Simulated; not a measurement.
# Simulated STM of Pd(310)

Wanted: filled- and empty-state images of Pd(310).

Program: an electronic-structure code. Level of theory: plane-wave DFT, PBE, built-in PAW, in the first sound run; inputs show where later runs differ. Results are calculated unless marked as measured.

## Step 1: Starting point

The cell holds 15 atoms: 15 Pd. Its edges and angles: a = 3.890 Å, b = 6.151 Å, c = 25.611 Å, α = 90.0°, β = 90.0°, γ = 90.0°. Vacuum lies along c.

## Step 2: Relaxation

The structure is relaxed first, because levels and dipoles at a surface follow the positions of the outer atoms.

input.yaml

```yaml
crystal:
  lattice:
    - [3.89, 0.0, 0.0]
    - [0.0, 6.15063005, 0.0]
    - [0.0, 0.0, 25.6108820686]
  atoms:
    - { symbol: Pd, position: [0.5, 0.9, 0.3318901699] }
    - { symbol: Pd, position: [0.0, 0.2, 0.3559058599] }
    - { symbol: Pd, position: [0.5, 0.5, 0.3799215499] }
    - { symbol: Pd, position: [0.0, 0.8, 0.4039372399] }
    - { symbol: Pd, position: [0.5, 0.1, 0.4279529299] }
    - { symbol: Pd, position: [0.0, 0.4, 0.45196862] }
    - { symbol: Pd, position: [0.5, 0.7, 0.47598431] }
    - { symbol: Pd, position: [0.0, 0.0, 0.5] }
    - { symbol: Pd, position: [0.5, 0.3, 0.52401569] }
    - { symbol: Pd, position: [0.0, 0.6, 0.54803138] }
    - { symbol: Pd, position: [0.5, 0.9, 0.5720470701] }
    - { symbol: Pd, position: [0.0, 0.2, 0.5960627601] }
    - { symbol: Pd, position: [0.5, 0.5, 0.6200784501] }
    - { symbol: Pd, position: [0.0, 0.8, 0.6440941401] }
    - { symbol: Pd, position: [0.5, 0.1, 0.6681098301] }
kpoints:
  mp_grid: { grid: [7, 5, 1] }
hamiltonian:
  xc: pbe
scf:
  occupations: { method: fermi_dirac, width: 0.1 }
  convergence: { dr2_threshold: 1.0e-08 }
efield:
  axis: 3
  dipole_correction: true
  ramp_position: 0.97
  ramp_width: 0.06
relax:
  f_tol: 0.015
  max_steps: 90
  constraints: [{ sites: [0, 1, 2, 3, 4] }]
output:
  write_potential: true
  write_density: true
  volumetric_format: npy
```

The run is started by

```sh
dft run input.yaml --threads 4 --pin off --max-ram 6144MiB --backend cpu --events-out ev --progress --plain --runs-dir out
```

Numbers of over 12 decimals in the logs are rounded to 6 here.

The program printed:

```text
Engine: dft, aarch64-unknown-linux-gnu
Pseudopotentials: kind: paw
Pseudopotential: Pd, paw, valence charge 18, recommended cutoff 420 eV (normal), Pd.paw
Functional definition: PBE
  parameter kappa = 0.804
  parameter beta = 0.066725
  exchange = pbe_x(kappa = kappa, mu = beta*pi^2/3)
  correlation = pbe_c(beta = beta)
Crystal: 15 atoms, lattice volume = 612.765 Å³
Basis set: ecut = 420 eV, 12017 PW (Γ), exchange–correlation on 54×90×360 points (8 copies of the dense FFT grid, shifted against one another)
Bands: 162, of which v1, the nominal top of the filled ones, is band 135 counted from 1 (134 counted from 0)
Symmetry: 2 space group operations
k-points: 12 of 35 (time reversal used)
Non-local potential: Pd, projectors of the file, l = 0: 2, l = 1: 2, l = 2: 2, l = 3: 1
PAW form: soft (Blöchl's): semilocal exchange-correlation on the pseudo side does not see the compensation charge
PAW one-centre angular grid: Pd, 590 points (default); XC on 64 Gauss nodes
Initial density: superposition of atomic densities (neutral atoms: chi_scale 0, normalization atom), corrected by the library's trained network
Initial wavefunctions: pseudopotential atomic-orbital guess
Functional: x = pbe(κ = 0.804, μ = 0.219515), c = pbe(β = 0.066725)
SCF iter   1: F=—  HF=-104588.239744 eV  |F-HF|=—  |Δ(HF+E_count)|=         —  Δρ=9.73e-3  dr2=4.32e0  ethr=1.77e-3  p=0.000 e·Å  D=7.90e-15 V/Å  ΔV_dip=-0.00 eV  dr2_dipole=6.29e-8  V_vac-E_F(+/−)=4.57/4.57 eV  ⟨swp⟩=7.1  Hψ=7812  notcnv=0  defer=74
efield: sawtooth ramp at fractional position 0.9700 (set: `efield.ramp_position`, or a place that a band, a saddle search or an elastic batch's reference lends), width 0.0600; the density the first Hamiltonian is built on has a dipole p = 0.000 e·Å; the dipole correction subtracts the counter field D = 7.90e-15 V/Å, which shifts the + side's vacuum level by -0.00 eV against the − side's; the planar-averaged density in the ramp window peaks in size at 5.5e-6 e/Å³
preconditioner: auto → LDOS  [metal: Δε(μ)=0.019 eV  Ē_g=6.631 eV  σ=0.100 eV  W_gap=0.05  n_scr=144 (ndim 8)  ℏωp=18.4 eV  f_vac=0.584  D(μ)=30.45/eV (n_scr^D=274)  β→1.0]
SCF iter   2: F=—  HF=-104588.170532 eV  |F-HF|=—  |Δ(HF+E_count)|=   6.92e-2  Δρ=5.50e-3  dr2=3.74e-1  ethr=1.60e-3  p=-0.000 e·Å  D=-3.02e-5 V/Å  ΔV_dip=0.00 eV  dr2_dipole=1.31e-7  V_vac-E_F(+/−)=4.83/4.83 eV  ⟨swp⟩=2.2  Hψ=2332  notcnv=0  defer=142
SCF iter   3: F=—  HF=-104588.165866 eV  |F-HF|=—  |Δ(HF+E_count)|=   4.67e-3  Δρ=1.95e-3  dr2=2.09e-1  ethr=1.38e-4  p=-0.000 e·Å  D=-7.44e-7 V/Å  ΔV_dip=0.00 eV  dr2_dipole=2.22e-8  V_vac-E_F(+/−)=4.76/4.76 eV  ⟨swp⟩=2.0  Hψ=2854  notcnv=0  defer=144
SCF iter   4: F=—  HF=-104588.155539 eV  |F-HF|=—  |Δ(HF+E_count)|=   1.03e-2  Δρ=9.14e-4  dr2=6.38e-3  ethr=7.75e-5  p=-0.000 e·Å  D=-1.17e-6 V/Å  ΔV_dip=0.00 eV  dr2_dipole=1.71e-8  V_vac-E_F(+/−)=4.81/4.81 eV  ⟨swp⟩=2.3  Hψ=2642  notcnv=0  defer=144
SCF iter   5: F=—  HF=-104588.155313 eV  |F-HF|=—  |Δ(HF+E_count)|=   2.26e-4  Δρ=3.52e-4  dr2=1.62e-3  ethr=2.36e-6  p=-0.000 e·Å  D=-8.74e-7 V/Å  ΔV_dip=0.00 eV  dr2_dipole=3.99e-9  V_vac-E_F(+/−)=4.81/4.81 eV  ⟨swp⟩=2.3  Hψ=2882  notcnv=0  defer=143
SCF iter   6: F=—  HF=-104588.155355 eV  |F-HF|=—  |Δ(HF+E_count)|=   4.21e-5  Δρ=2.05e-4  dr2=5.07e-4  ethr=5.98e-7  p=0.000 e·Å  D=2.64e-8 V/Å  ΔV_dip=-0.00 eV  dr2_dipole=5.89e-12  V_vac-E_F(+/−)=4.81/4.81 eV  ⟨swp⟩=1.4  Hψ=2001  notcnv=0  defer=141
SCF iter   7: F=—  HF=-104588.155349 eV  |F-HF|=—  |Δ(HF+E_count)|=   5.44e-6  Δρ=8.05e-5  dr2=7.51e-5  ethr=1.88e-7  p=0.000 e·Å  D=2.66e-7 V/Å  ΔV_dip=-0.00 eV  dr2_dipole=7.45e-12  V_vac-E_F(+/−)=4.81/4.81 eV  ⟨swp⟩=2.5  Hψ=2747  notcnv=0  defer=141
SCF iter   8: F=—  HF=-104588.155352 eV  |F-HF|=—  |Δ(HF+E_count)|=   2.45e-6  Δρ=2.94e-5  dr2=8.40e-6  ethr=2.78e-8  p=0.000 e·Å  D=1.08e-7 V/Å  ΔV_dip=-0.00 eV  dr2_dipole=4.36e-11  V_vac-E_F(+/−)=4.81/4.81 eV  ⟨swp⟩=2.0  Hψ=2704  notcnv=0  defer=141
SCF iter   9: F=—  HF=-104588.154668 eV  |F-HF|=—  |Δ(HF+E_count)|=   6.84e-4  Δρ=1.28e-5  dr2=1.93e-6  ethr=3.11e-9  p=0.000 e·Å  D=8.86e-8 V/Å  ΔV_dip=-0.00 eV  dr2_dipole=2.94e-12  V_vac-E_F(+/−)=4.81/4.81 eV  ⟨swp⟩=2.9  Hψ=3864  notcnv=0  defer=140
SCF iter  10: F=—  HF=-104588.154668 eV  |F-HF|=—  |Δ(HF+E_count)|=   2.13e-7  Δρ=7.04e-6  dr2=5.89e-7  ethr=7.15e-10  p=0.000 e·Å  D=4.27e-8 V/Å  ΔV_dip=-0.00 eV  dr2_dipole=5.61e-15  V_vac-E_F(+/−)=4.81/4.81 eV  ⟨swp⟩=2.2  Hψ=2720  notcnv=0  defer=140
SCF iter  11: F=—  HF=-104588.154668 eV  |F-HF|=—  |Δ(HF+E_count)|=   8.76e-8  Δρ=2.96e-6  dr2=1.06e-7  ethr=2.18e-10  p=-0.000 e·Å  D=-1.31e-9 V/Å  ΔV_dip=0.00 eV  dr2_dipole=1.67e-13  V_vac-E_F(+/−)=4.81/4.81 eV  ⟨swp⟩=1.2  Hψ=1803  notcnv=0  defer=140
SCF iter  12: F=—  HF=-104588.154668 eV  |F-HF|=—  |Δ(HF+E_count)|=   1.42e-7  Δρ=1.06e-6  dr2=1.23e-8  ethr=3.94e-11  p=-0.000 e·Å  D=-7.88e-9 V/Å  ΔV_dip=0.00 eV  dr2_dipole=3.69e-14  V_vac-E_F(+/−)=4.81/4.81 eV  ⟨swp⟩=2.2  Hψ=2439  notcnv=0  defer=140
SCF iter  13: F=-104588.154668 eV  HF=-104588.154668 eV  |F-HF|=3.16e-9  |Δ(HF+E_count)|=   4.44e-8  Δρ=3.37e-7  dr2=1.98e-9  ethr=3.70e-12  p=-0.000 e·Å  D=-5.75e-9 V/Å  ΔV_dip=0.00 eV  dr2_dipole=2.11e-14  V_vac-E_F(+/−)=4.81/4.81 eV  ⟨swp⟩=8.5  Hψ=11548  notcnv=0
SCF 1 converged in 13 iterations: F = -104588.154668 eV  dr2 = 1.98e-9
  greatest PAW one-centre occupation: 0.999 electrons in one spin orbital (limit 2), on the Pd atom at site 0 (counted from 0), in its partial waves of l = 0
relax step   1: F+E_penalty+E_count = -104588.15466843 eV  Δ(F+E_penalty+E_count) = +0.000e0 eV  max|allowed force component| = 5.092e-1 eV/Å  Δτ_max = 0.0000 Å  (13 SCF iters, accepted)
Initial density: handed on by an earlier stage of this run
Initial wavefunctions: those handed on with the density
iter 1 solved again at ethr=4.10e-4 eV; its pass at ethr=3.10e-3 eV (dr2=1.11e0 eV) is discarded
SCF iter   1: F=—  HF=-104588.450283 eV  |F-HF|=—  |Δ(HF+E_count)|=         —  Δρ=1.13e-2  dr2=1.09e0  ethr=4.10e-4  p=0.000 e·Å  D=5.62e-7 V/Å  ΔV_dip=-0.00 eV  dr2_dipole=1.76e-1  V_vac-E_F(+/−)=4.82/4.82 eV  ⟨swp⟩=1.3  Hψ=7003  notcnv=0  defer=141
[...]
efield: sawtooth ramp at fractional position 0.9700 (set: `efield.ramp_position`, or a place that a band, a saddle search or an elastic batch's reference lends), width 0.0600; the density the first Hamiltonian is built on has a dipole p = -0.007 e·Å; the dipole correction subtracts the counter field D = -1.94e-3 V/Å, which shifts the + side's vacuum level by +0.05 eV against the − side's; the planar-averaged density in the ramp window peaks in size at 4.4e-6 e/Å³
preconditioner: auto → LDOS  [metal: Δε(μ)=0.008 eV  Ē_g=6.713 eV  σ=0.100 eV  W_gap=0.02  n_scr=144 (ndim 8)  ℏωp=18.4 eV  f_vac=0.579  D(μ)=31.06/eV (n_scr^D=278)  β→1.0]
SCF iter   2: F=—  HF=-104588.276387 eV  |F-HF|=—  |Δ(HF+E_count)|=   8.58e-4  Δρ=4.22e-4  dr2=1.16e-3  ethr=1.52e-6  p=-0.007 e·Å  D=-1.97e-3 V/Å  ΔV_dip=0.05 eV  dr2_dipole=1.51e-6  V_vac-E_F(+/−)=4.86/4.81 eV  ⟨swp⟩=2.2  Hψ=3746  notcnv=0  defer=143
SCF iter   3: F=—  HF=-104588.276005 eV  |F-HF|=—  |Δ(HF+E_count)|=   3.83e-4  Δρ=1.25e-4  dr2=1.26e-4  ethr=4.31e-7  p=-0.007 e·Å  D=-1.96e-3 V/Å  ΔV_dip=0.05 eV  dr2_dipole=3.42e-9  V_vac-E_F(+/−)=4.86/4.81 eV  ⟨swp⟩=3.2  Hψ=4042  notcnv=0  defer=143
SCF iter   4: F=—  HF=-104588.275984 eV  |F-HF|=—  |Δ(HF+E_count)|=   2.10e-5  Δρ=5.03e-5  dr2=2.83e-5  ethr=4.68e-8  p=-0.007 e·Å  D=-1.97e-3 V/Å  ΔV_dip=0.05 eV  dr2_dipole=2.62e-9  V_vac-E_F(+/−)=4.86/4.81 eV  ⟨swp⟩=2.3  Hψ=2848  notcnv=0  defer=143
SCF iter   5: F=—  HF=-104588.275968 eV  |F-HF|=—  |Δ(HF+E_count)|=   1.61e-5  Δρ=2.63e-5  dr2=1.17e-5  ethr=1.05e-8  p=-0.007 e·Å  D=-1.98e-3 V/Å  ΔV_dip=0.05 eV  dr2_dipole=2.48e-9  V_vac-E_F(+/−)=4.86/4.81 eV  ⟨swp⟩=2.0  Hψ=2673  notcnv=0  defer=143
SCF iter   6: F=—  HF=-104588.275287 eV  |F-HF|=—  |Δ(HF+E_count)|=   6.81e-4  Δρ=1.10e-5  dr2=9.22e-7  ethr=4.32e-9  p=-0.007 e·Å  D=-1.98e-3 V/Å  ΔV_dip=0.05 eV  dr2_dipole=7.67e-9  V_vac-E_F(+/−)=4.86/4.81 eV  ⟨swp⟩=2.2  Hψ=2558  notcnv=0  defer=143
SCF iter   7: F=—  HF=-104588.275287 eV  |F-HF|=—  |Δ(HF+E_count)|=   3.00e-7  Δρ=4.02e-6  dr2=1.78e-7  ethr=3.42e-10  p=-0.007 e·Å  D=-1.98e-3 V/Å  ΔV_dip=0.05 eV  dr2_dipole=1.91e-9  V_vac-E_F(+/−)=4.86/4.81 eV  ⟨swp⟩=2.0  Hψ=2678  notcnv=0  defer=143
SCF iter   8: F=—  HF=-104588.275288 eV  |F-HF|=—  |Δ(HF+E_count)|=   4.26e-8  Δρ=1.48e-6  dr2=3.84e-8  ethr=6.59e-11  p=-0.007 e·Å  D=-1.98e-3 V/Å  ΔV_dip=0.05 eV  dr2_dipole=7.38e-10  V_vac-E_F(+/−)=4.86/4.81 eV  ⟨swp⟩=2.0  Hψ=2719  notcnv=0  defer=143
SCF iter   9: F=—  HF=-104588.275288 eV  |F-HF|=—  |Δ(HF+E_count)|=   2.25e-8  Δρ=8.51e-7  dr2=1.04e-8  ethr=3.70e-12  p=-0.007 e·Å  D=-1.98e-3 V/Å  ΔV_dip=0.05 eV  dr2_dipole=1.08e-10  V_vac-E_F(+/−)=4.86/4.81 eV  ⟨swp⟩=8.2  Hψ=11397  notcnv=0
SCF iter  10: F=-104588.275288 eV  HF=-104588.275288 eV  |F-HF|=2.11e-9  |Δ(HF+E_count)|=   1.26e-8  Δρ=3.36e-7  dr2=1.64e-9  ethr=3.70e-12  p=-0.007 e·Å  D=-1.98e-3 V/Å  ΔV_dip=0.05 eV  dr2_dipole=2.46e-14  V_vac-E_F(+/−)=4.86/4.81 eV  ⟨swp⟩=7.6  Hψ=10365  notcnv=0
SCF 4 converged in 10 iterations: F = -104588.275288 eV  dr2 = 1.64e-9
relax step   4: F+E_penalty+E_count = -104588.27528755 eV  Δ(F+E_penalty+E_count) = -2.031e-4 eV  max|allowed force component| = 1.195e-2 eV/Å  Δτ_max = 0.0203 Å  (10 SCF iters, accepted)
NSCF: frozen V_eff on 12 k-points
the band table was solved once a step of the walk had ended and its energy, with any forces and stress, was formed, with the checks that follow a solve (9539 applications of the Hamiltonian). They found nothing against the state; the energy, forces and stress were not computed again (output.eigenvalues in the input reference)
WARN: The output density's exchange-correlation potential varies sharply where the density is thin. Do not read a vacuum level from v_tot or v_xc, or from such a field of the output density. On a cell that repeats whose density bears no net charge and no dipole along the vacuum's axis use v_es (v_loc + v_h of the components); under efield.dipole_correction with no amplitude use v_es + v_field, which holds any externa [...]
SCF converged after 10 iterations
Free energy (F): -104588.275288 eV
Harris-Foulkes:  -104588.275288 eV  (|F-HF|=2.11e-9)
Internal energy: -104587.287932 eV  (E = F + TS)
E sigma→0 (E₀):  -104587.781610 eV
Entropy (-TS):   -0.987355 eV (-65.824 meV/atom)
Fermi energy:    4.043449 eV
Dipole field:    D = -0.001978 V/Å  (p = -0.006698 e·Å, saw-weighted, corrected)
Work function:   Φ+ = 4.8639 eV   Φ− = 4.8132 eV
Levels:          The Fermi level and band energies are counted from a zero that moves with the ramp; work functions are not
--- Per-component energies (eV) ---
  E_band       = -6227.818293
  E_kinetic    = 7699.467553
  E_local      = -495212.752089  (includes V_loc(G=0)·N_el)
  E_nonlocal   = 3264.613595
  E_hartree    = 243064.807233
  E_xc         = -2520.156601
  E_vxc        = -3160.200860  (∫ρ·V_xc dr)
  E_paw        = -56258.142981  (= ΣΔE_a)
  E_vpaw       = -4948.617059  (= ΣTr[D̂ρ^β])
  E_aug_tail   = 0.003295  (compensation charges beyond the density's cutoff)
  E_efield     = 0.000007  (sawtooth field / dipole correction)
  E_vefield    = 0.041608  (∫n·V_field dr)
  E_ewald      = 195374.872057
  E_smearing   = -0.987355  (= −TS)
  E_closure    = 0.000000  (closes the sum)
  Σ components = -104588.275288   (vs F -104588.275288, Δ=0.00e0)
--- Forces (eV/Å), atoms counted from 1 ---
  atom   1  Pd     0.00000000     0.12572799     0.27982227
  atom   2  Pd     0.00000000     0.11411177    -0.08015686
  atom   3  Pd    -0.00000000    -0.08137178    -0.22661389
  atom   4  Pd    -0.00000000    -0.24968097    -0.22399512
  atom   5  Pd     0.00000000     0.09501248     0.24792752
  atom   6  Pd     0.00000000    -0.00230558    -0.00075101
  atom   7  Pd     0.00000000     0.00025908     0.00260738
  atom   8  Pd     0.00000000    -0.00057716     0.00016231
  atom   9  Pd    -0.00000000    -0.00039559    -0.00089217
  atom  10  Pd    -0.00000000     0.00192261     0.00069099
  atom  11  Pd    -0.00000000    -0.00061724     0.00421956
  atom  12  Pd    -0.00000000    -0.00411925    -0.00243271
  atom  13  Pd     0.00000000    -0.01195257    -0.00058973
  atom  14  Pd    -0.00000000     0.00261523     0.00322618
  atom  15  Pd     0.00000000     0.01137981    -0.00323122
  max |Σ_I F_I| component: 8.83e-6 eV/Å
--- Band table (eV; the first three rows and the last of 12) ---
  k-point 0: bands = [... 131 lower, 3.8710, 3.8712, 4.1053, 4.1401, 4.2231, 4.3972, 4.3998, 4.4659, ... 23 higher]
  k-point 1: bands = [... 131 lower, 3.7932, 3.8552, 3.9307, 4.0532, 4.1207, 4.1842, 4.3602, 4.4478, ... 23 higher]
  k-point 2: bands = [... 131 lower, 3.9114, 3.9357, 3.9511, 4.0213, 4.0948, 4.1796, 4.2108, 4.3697, ... 23 higher]
  k-point 11: bands = [... 131 lower, 3.8713, 3.9101, 3.9450, 4.0379, 4.0723, 4.2075, 4.3383, 4.9899, ... 23 higher]
--- Relaxed structure (4 steps of the walk, 4 accepted, 0 SCFs on fresh bases) ---
  F+E_penalty+E_count = -104588.27528755 eV   max|allowed force component| = 1.195e-2 eV/Å
  atoms:
    - { symbol: Pd, position: [0.5, 0.900000, 0.3318901699] }
    - { symbol: Pd, position: [0.0, 0.200000, 0.3559058599] }
    - { symbol: Pd, position: [0.5, 0.500000, 0.3799215499] }
    - { symbol: Pd, position: [0.0, 0.800000, 0.4039372399] }
    - { symbol: Pd, position: [0.5, 0.100000, 0.427953] }
    - { symbol: Pd, position: [1.838662002420782e-19, 0.401047, 0.453733] }
    - { symbol: Pd, position: [0.5, 0.700704, 0.478227] }
    - { symbol: Pd, position: [0, 1.4552118559489236e-5, 0.503130] }
    - { symbol: Pd, position: [0.5, 0.296938, 0.528361] }
    - { symbol: Pd, position: [-9.737183411239288e-19, 0.594453, 0.552499] }
    - { symbol: Pd, position: [0.5, 0.894232, 0.576100] }
    - { symbol: Pd, position: [5.828328068517124e-19, 0.203320, 0.603732] }
    - { symbol: Pd, position: [0.5, 0.499472, 0.628892] }
    - { symbol: Pd, position: [-1.3695646234594494e-18, 0.792198, 0.649771] }
    - { symbol: Pd, position: [0.5, 0.084986, 0.671567] }
```

The job ended after 4 min (4 threads of Arm Neoverse V1, shared host; peak memory 2.3 GiB; 15 min of CPU time).

Step by step:

```tsv
step	energy less that of the first step (eV)	largest force component (eV/Å)
1	0.0000	0.5092
2	-0.1163	0.1103
3	-0.1204	0.0180
4	-0.1206	0.0120
```

Forces are held to the 2 operations that the run works with; a distortion that breaks them can't arise in this run.

The atoms that moved most (Å):

```tsv
atom	dx	dy	dz	length
Pd13	0.000	-0.003	0.226	0.226
Pd12	0.000	0.020	0.196	0.197
Pd14	0.000	-0.048	0.145	0.153
Pd15	0.000	-0.092	0.089	0.128
Pd10	0.000	-0.034	0.114	0.119
Pd9	0.000	-0.019	0.111	0.113
Pd11	0.000	-0.035	0.104	0.110
Pd8	0.000	0.000	0.080	0.080
```

This step gave:

```yaml
energy_at_zero_smearing: -104587.7816 eV
work_function_upper_face: 4.864 eV
work_function_lower_face: 4.813 eV
dipole_along_the_normal: -0.006698 e·Å
step_between_the_vacuum_levels: 0.05065 eV
```

The relaxation took 4 steps and lowered the energy by 0.12 eV; the largest force on the free atoms ends at 0.012 eV/Å.

The work function of the upper face is 4.86 eV.

(Continued in part 2 of 3.)

[Logs are printed without paths, hosts, clocks, repeated set-up lines and the standing remarks that a program may print on its own settings, such as how far it seeks lower states.]

[Hosts, paths, dates, database ids (printed as entryN), source tags and the programs' standing remarks are cut or masked in the printed files.]
